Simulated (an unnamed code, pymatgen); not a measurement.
**What does FeSnCl6 look like in a diffractometer?**

Space group R-3 (no. 148), a = 6.3532 Å, c = 16.9996 Å.

```
site  atom       x       y       z
  3a    Sn       0       0       0
  3b    Fe     1/3     2/3     1/6
 18f    Cl  0.3158  0.3434  0.0851
```

The structure is made up (other elements in a known structure type) and was relaxed with DFT (PBE) in that symmetry; it need not be stable.

Predict the lines for X-rays of λ = 0.6887 Å, 2° to 20° (lines of intensity 1 or more), with no thermal factor.

```csv
2θ (°),d (Å),I,hkl
6.968,5.6665,3.4,003
7.544,5.2346,8.4,101
8.551,4.6188,100.0,012
11.753,3.3634,31.4,104
12.447,3.1766,5.1,110
13.676,2.8923,3.6,015
14.278,2.7709,55.6,113
14.570,2.7157,3.5,021
15.120,2.6173,12.7,202
17.151,2.3094,20.8,024
17.833,2.2217,1.9,107
18.746,2.1144,55.4,116
19.206,2.0642,4.1,211
19.631,2.0200,19.0,122
```

The strongest lines are 012 at 8.55°, 113 at 14.28° and 116 at 18.75°. These are simulated lines (pymatgen; kinematic powder X-ray diffraction, neutral independent atoms without anomalous dispersion, Lorentz-polarisation factor of an unpolarised beam without monochromator). The library's third form-factor coefficient of Sn was corrected from 2.118 to 2.78. In this Laue class inequivalent planes fall at the same angle; a line is named by one strong member, which may differ between radiations.

Intensity goes as |F|² × multiplicity × Lorentz-polarisation factor, with F = Σ f exp(−B s²) × Σ exp 2πi(hx + ky + lz) over the elements, s = sin θ/λ (f in electrons):

| hkl | s (Å⁻¹) | Sn: f·T × phase sum | Fe: f·T × phase sum | Cl: f·T × phase sum | abs F | m | LP | I |
| --- | --- | --- | --- | --- | --- | --- | --- | --- |
| 012 | 0.108 | 45.86 × (3.00) | 23.37 × (3.00) | 14.97 × (1.43) | 229.1 | 6 | 356.9 | 100.0 |
| 211 | 0.242 | 37.88 × (3.00) | 18.60 × (-3.00) | 10.83 × (4.15) | 102.7 | 6 | 68.9 | 3.9 |
| 003 | 0.088 | 47.03 × (3.00) | 24.10 × (-3.00) | 15.58 × (-0.61) | 59.3 | 2 | 538.6 | 3.4 |

For 012, |F| is 48 % of what all atoms in phase would give; for 003 it is 12 %.

Give the powder pattern for neutrons of λ = 1.494 Å, 2θ from 0° to 40° (lines of intensity 1 or more; no thermal factor).

```
2θ (°)   d (Å)      I  hkl
16.409  5.2346    2.0  101
18.615  4.6188   23.4  012
25.665  3.3634    3.9  104
27.202  3.1766    4.2  110
30.574  2.8333   12.8  006
31.280  2.7709  100.0  113
37.745  2.3094    9.7  024
```

The strongest lines are 113 at 31.28°, 012 at 18.61° and 006 at 30.57°. Calculated with pymatgen: kinematic powder neutron diffraction, constant wavelength, bound coherent scattering lengths of natural elements, Lorentz factor 1/(sin² θ cos θ), nuclear scattering alone. In this Laue class inequivalent planes fall at the same angle; a line is named by one strong member, which may differ between radiations.

Scattering powers: Sn Z = 50, b = 6.225 fm, Fe Z = 26, b = 9.45 fm and Cl Z = 17, b = 9.577 fm.

Wall times of the underlying runs (FeSnCl6), all on 4 threads of Intel Xeon Platinum 8259CL at 2.50GHz (Skylake/Cascade Lake), shared host:

| program | run | level | atoms | k-mesh | cutoff | wall time |
| --- | --- | --- | --- | --- | --- | --- |
| pymatgen | X-ray powder pattern | – | – | – | – | 1.9 s |
| pymatgen | neutron powder pattern | – | – | – | – | 1.9 s |
| unnamed code | cell relaxation | PBE, spin-polarised | 8 | 5×5×5 | 420 eV | 1.8 min |

[Logs are printed without paths, hosts, clocks, repeated set-up lines and the standing remarks that a program may print on its own settings, such as how far it seeks lower states.]

[A formula made up here can match a known compound.]
